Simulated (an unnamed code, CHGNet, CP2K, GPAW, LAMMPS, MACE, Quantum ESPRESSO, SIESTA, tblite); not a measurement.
## Finding the fault: SIESTA, free surface of ionic liquid ethylammonium methanesulfonate at 400 K (95 atoms)

Program: SIESTA 5.4.2, a calculation on a cell of 15 C, 5 N, 55 H, 5 S and 15 O, with vacuum.

Contents of input.fdf:

```
SystemLabel cell
NumberOfAtoms 95
NumberOfSpecies 5
%block ChemicalSpeciesLabel
  1 6 C
  2 7 N
  3 1 H
  4 16 S
  5 8 O
%endblock ChemicalSpeciesLabel
LatticeConstant 1.0 Ang
%block LatticeVectors
  8.96413 0.00000 0.00000
  0.00000 8.96413 0.00000
  0.00000 0.00000 21.78341
%endblock LatticeVectors
PAO.BasisSize DZP
PAO.EnergyShift 0.01 Ry
XC.Functional GGA
XC.Authors PBE96
MeshCutoff 500 Ry
%block kgrid_Monkhorst_Pack
  1 0 0 0.0
  0 1 0 0.0
  0 0 1 0.0
%endblock kgrid_Monkhorst_Pack
SolutionMethod diagon
OccupationFunction FD
ElectronicTemperature 580 K
SCF.Mixer.Method Pulay
SCF.Mixer.Weight 0.15
SCF.Mixer.History 8
SCF.Mix Hamiltonian
MaxSCFIterations 60
SCF.DM.Tolerance 1e-04
SCF.H.Tolerance 1.0e-3 eV
WriteForces T
Write.HirshfeldPop T
Write.VoronoiPop T
Write.DM F
Write.H F
XML.Write F
AtomicCoordinatesFormat Fractional
%block AtomicCoordinatesAndAtomicSpecies
  0.93529 0.00427 0.88490 1
  0.81493 0.98161 0.93389 1
  0.86473 0.04589 0.99337 2
  0.03021 0.94622 0.90124 3
  0.89445 0.95273 0.84392 3
  0.96616 0.12735 0.88111 3
  0.79217 0.86674 0.94762 3
  0.70470 0.02968 0.92400 3
  0.97595 0.03089 0.00227 3
  0.80554 0.00600 0.02985 3
[... 81 atom lines left out ...]
  0.53215 0.84170 0.34040 5
  0.71617 0.79088 0.44991 3
  0.88112 0.80614 0.40655 3
  0.75232 0.95321 0.41334 3
%endblock AtomicCoordinatesAndAtomicSpecies
```

On the command line:

```bash
$ OMP_NUM_THREADS=1 mpirun -np 2 siesta < input.fdf > output.txt
```

Log:

```text
Version         : 5.4.2
reinit: System Name:
reinit: System Label: cell
initatom: Reading input for the pseudopotentials and atomic orbitals ----------
Species number:   1 Atomic number:    6 Label: C
Species number:   2 Atomic number:    7 Label: N
Species number:   3 Atomic number:    1 Label: H
Species number:   4 Atomic number:   16 Label: S
Species number:   5 Atomic number:    8 Label: O
Ground state valence configuration (from tables):   2s02  2p02  3d00  4f00
Ground state valence configuration (from tables):   2s02  2p03  3d00  4f00
Ground state valence configuration (from tables):   1s01  2p00  3d00  4f00
Ground state valence configuration (from tables):   3s02  3p04  3d00  4f00
Ground state valence configuration (from tables):   2s02  2p04  3d00  4f00
---- Processing specs for species: C
GGA--PBE XC_GGA_X_PBE--XC_GGA_C_PBE pb
---- Processing specs for species: N
GGA--PBE XC_GGA_X_PBE--XC_GGA_C_PBE pb
---- Processing specs for species: H
GGA--PBE XC_GGA_X_PBE--XC_GGA_C_PBE pb
---- Processing specs for species: S
GGA--PBE XC_GGA_X_PBE--XC_GGA_C_PBE pb
---- Processing specs for species: O
GGA--PBE XC_GGA_X_PBE--XC_GGA_C_PBE pb
C pseudopotential only contains V_ls up to l=1 -- lmxkb reset.
N pseudopotential only contains V_ls up to l=1 -- lmxkb reset.
H pseudopotential only contains V_ls up to l=1 -- lmxkb reset.
S pseudopotential only contains V_ls up to l=2 -- lmxkb reset.
O pseudopotential only contains V_ls up to l=2 -- lmxkb reset.
Using PAO.SplitTailNorm
atom: Called for C                     (Z =   6)
NOTE: C pseudopotential has channels up to l= 1
NOTE: PAOs with higher l will be generated with V_local
Maximum radius (at nrval) set to   50.00000 8518
read_vps: Pseudopotential generation method:
read_vps: ONCVPSP-3.Hamann oncvpsp
Valence charge in pseudo generation:    4.00000
read_vps: Pseudopotential includes a core correction:
read_vps: Pseudo-core for xc-correction
xc_check: Exchange-correlation functional:
xc_check: GGA PBE96
xc_check: WARNING: Pseudopotential generated with GGA PBE functional
GGAXC: Unknown author PBE96
GGAXC: Unknown author PBE96
Stopping Program from Node:    0
Stopping Program from Node:    0
```

The job ended after 0.55 s (2 MPI ranks of Arm Neoverse V2, shared host; peak memory 0.36 GiB).

Banners, paths, timers and routine set-up lines are dropped from the logs unmarked, and long logs keep their key lines alone; longer cuts are marked.

Q: Find the fault and mend it.

An unknown functional: functional PBE96.

The program stopped at the start.

[Also dropped from logs without a mark: logging warnings of Python, and SIESTA's first energy breakdown and zero terms.]

[Logs are printed without paths, hosts, clocks, repeated set-up lines and the standing remarks that a program may print on its own settings, such as how far it seeks lower states.]

[Hosts, paths, dates, database ids (printed as entryN), source tags and the programs' standing remarks are cut or masked in the printed files.]

[This study's Quantum ESPRESSO runs used version 7.5.]
